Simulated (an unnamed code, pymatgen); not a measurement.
# Powder pattern of Be2BiAs2

Space group I4/mmm (no. 139), a = 3.6145 Å, c = 13.3251 Å.

```
site  atom    x    y       z
  2a    Bi    0    0       0
  4e    As  1/2  1/2  0.1435
  4d    Be    0  1/2     1/4
```

The structure is made up (other elements in a known structure type) and was relaxed with DFT (PBEsol) in that symmetry; it need not be stable.

Q: Which lines appear with Cu Kα1 X-rays, λ = 1.54056 Å between 0° and 100°, and how strong are they (lines of intensity 0.5 or more; isotropic B of 0.58 Å² (Bi), 0.87 Å² (As) and 1.45 Å² (Be))?

```csv
2θ (°),d (Å),I,hkl
13.278,6.6626,38.1,002
25.513,3.4884,17.6,101
26.739,3.3313,2.1,004
31.895,2.8035,100.0,103
35.081,2.5558,39.1,110
37.664,2.3863,17.8,112
40.588,2.2209,9.2,006
42.090,2.1450,21.9,105
44.650,2.0278,1.3,114
50.455,1.8072,15.1,200
52.414,1.7442,5.3,202
54.430,1.6843,0.6,107
54.708,1.6764,17.1,116
55.091,1.6656,4.0,008
57.373,1.6047,4.1,211
58.012,1.5885,1.1,204
60.942,1.5190,28.6,213
66.666,1.4018,7.9,206
67.007,1.3955,7.4,118
67.743,1.3821,10.0,215
68.418,1.3701,5.2,109
74.136,1.2779,4.4,220
75.722,1.2550,1.8,222
77.387,1.2321,0.6,217
77.939,1.2248,5.4,208
79.872,1.1999,0.8,301
82.971,1.1628,5.6,303
84.232,1.1486,5.2,1 0 11
84.739,1.1430,5.4,310
86.275,1.1265,3.2,312
88.123,1.1076,3.6,226
89.115,1.0979,2.4,305
89.742,1.0918,5.0,219
98.282,1.0185,1.1,1 1 12
98.563,1.0163,6.6,316
98.880,1.0139,3.2,228
```

The strongest lines are 103 at 31.89°, 110 at 35.08° and 002 at 13.28°. Calculated with pymatgen: kinematic powder X-ray diffraction, neutral independent atoms without anomalous dispersion, Lorentz-polarisation factor of an unpolarised beam without monochromator.

Intensity goes as |F|² × multiplicity × Lorentz-polarisation factor, with F = Σ f exp(−B s²) × Σ exp 2πi(hx + ky + lz) over the elements, s = sin θ/λ (f in electrons):

| hkl | s (Å⁻¹) | Bi: f·T × phase sum | As: f·T × phase sum | Be: f·T × phase sum | abs F | m | LP | I |
| --- | --- | --- | --- | --- | --- | --- | --- | --- |
| 103 | 0.178 | 70.70 × (2.00) | 26.38 × (3.62) | 2.11 × (0.00) | 237.0 | 8 | 23.7 | 100.0 |
| 006 | 0.225 | 66.22 × (2.00) | 24.20 × (2.57) | 1.79 × (-4.00) | 187.4 | 2 | 14.0 | 9.2 |
| 116 | 0.298 | 59.34 × (2.00) | 21.05 × (2.57) | 1.48 × (4.00) | 178.6 | 8 | 7.1 | 17.0 |

For 103, |F| is 93 % of what all atoms in phase would give; for 116 it is 86 %.

Give the powder pattern for neutrons of λ = 1.594 Å, 2θ from 5° to 100° (lines of intensity 2 or more; isotropic B of 1.03 Å² (Bi), 1.26 Å² (As) and 2.19 Å² (Be)).

| 2θ (°) | d (Å) | I | hkl |
| --- | --- | --- | --- |
| 13.741 | 6.6626 | 34.5 | 002 |
| 27.684 | 3.3313 | 12.3 | 004 |
| 33.032 | 2.8035 | 100.0 | 103 |
| 36.340 | 2.5558 | 4.4 | 110 |
| 39.023 | 2.3863 | 71.7 | 112 |
| 43.624 | 2.1450 | 17.4 | 105 |
| 46.288 | 2.0278 | 38.3 | 114 |
| 52.336 | 1.8072 | 62.2 | 200 |
| 54.379 | 1.7442 | 6.7 | 202 |
| 56.774 | 1.6764 | 79.5 | 116 |
| 57.174 | 1.6656 | 18.9 | 008 |
| 60.228 | 1.5885 | 8.9 | 204 |
| 63.295 | 1.5190 | 55.3 | 213 |
| 70.432 | 1.3821 | 13.9 | 215 |
| 71.143 | 1.3701 | 7.7 | 109 |
| 73.471 | 1.3325 | 3.5 | 0 0 10 |
| 77.169 | 1.2779 | 28.1 | 220 |
| 78.846 | 1.2550 | 2.5 | 222 |
| 81.192 | 1.2248 | 36.9 | 208 |
| 83.823 | 1.1931 | 4.1 | 224 |
| 84.835 | 1.1816 | 3.8 | 1 1 10 |
| 86.535 | 1.1628 | 15.9 | 303 |
| 87.879 | 1.1486 | 15.0 | 1 0 11 |
| 88.419 | 1.1430 | 2.9 | 310 |
| 90.059 | 1.1265 | 24.4 | 312 |
| 91.737 | 1.1104 | 3.2 | 0 0 12 |
| 93.098 | 1.0979 | 4.4 | 305 |
| 93.770 | 1.0918 | 9.8 | 219 |
| 94.985 | 1.0811 | 15.4 | 314 |
| 95.996 | 1.0725 | 7.8 | 2 0 10 |

The strongest lines are 103 at 33.03°, 116 at 56.77° and 112 at 39.02°. Calculated with pymatgen: kinematic powder neutron diffraction, constant wavelength, bound coherent scattering lengths of natural elements, Lorentz factor 1/(sin² θ cos θ), nuclear scattering alone.

Intensity goes as |F|² × multiplicity × Lorentz factor, with F = Σ b exp(−B s²) × Σ exp 2πi(hx + ky + lz) over the elements, s = sin θ/λ (b in fm):

| hkl | s (Å⁻¹) | Bi: b·T × phase sum | As: b·T × phase sum | Be: b·T × phase sum | abs F | m | L | I |
| --- | --- | --- | --- | --- | --- | --- | --- | --- |
| 103 | 0.178 | 8.26 × (2.00) | 6.32 × (3.62) | 7.27 × (0.00) | 39.4 | 8 | 12.9 | 100.0 |
| 215 | 0.362 | 7.46 × (2.00) | 5.58 × (0.81) | 5.85 × (0.00) | 19.4 | 16 | 3.7 | 13.9 |
| 114 | 0.247 | 8.01 × (2.00) | 6.09 × (-3.58) | 6.82 × (-4.00) | 33.0 | 8 | 7.0 | 38.3 |

For 103, |F| is 56 % of what all atoms in phase would give; for 215 it is 32 %.

Scattering powers: Bi Z = 83, b = 8.532 fm, As Z = 33, b = 6.58 fm and Be Z = 4, b = 7.79 fm.

Measured cost of the runs behind these results (Be2BiAs2), all on 4 threads of Arm Neoverse N1, shared host:

| program | run | level | atoms | k-mesh | cutoff | wall time |
| --- | --- | --- | --- | --- | --- | --- |
| pymatgen | X-ray powder pattern | – | – | – | – | 1.8 s |
| pymatgen | neutron powder pattern | – | – | – | – | 1.8 s |
| unnamed code | cell relaxation | PBEsol | 5 | 9×9×9 | 420 eV | 80 s |

[Logs are printed without paths, hosts, clocks, repeated set-up lines and the standing remarks that a program may print on its own settings, such as how far it seeks lower states.]

[A formula made up here can match a known compound.]
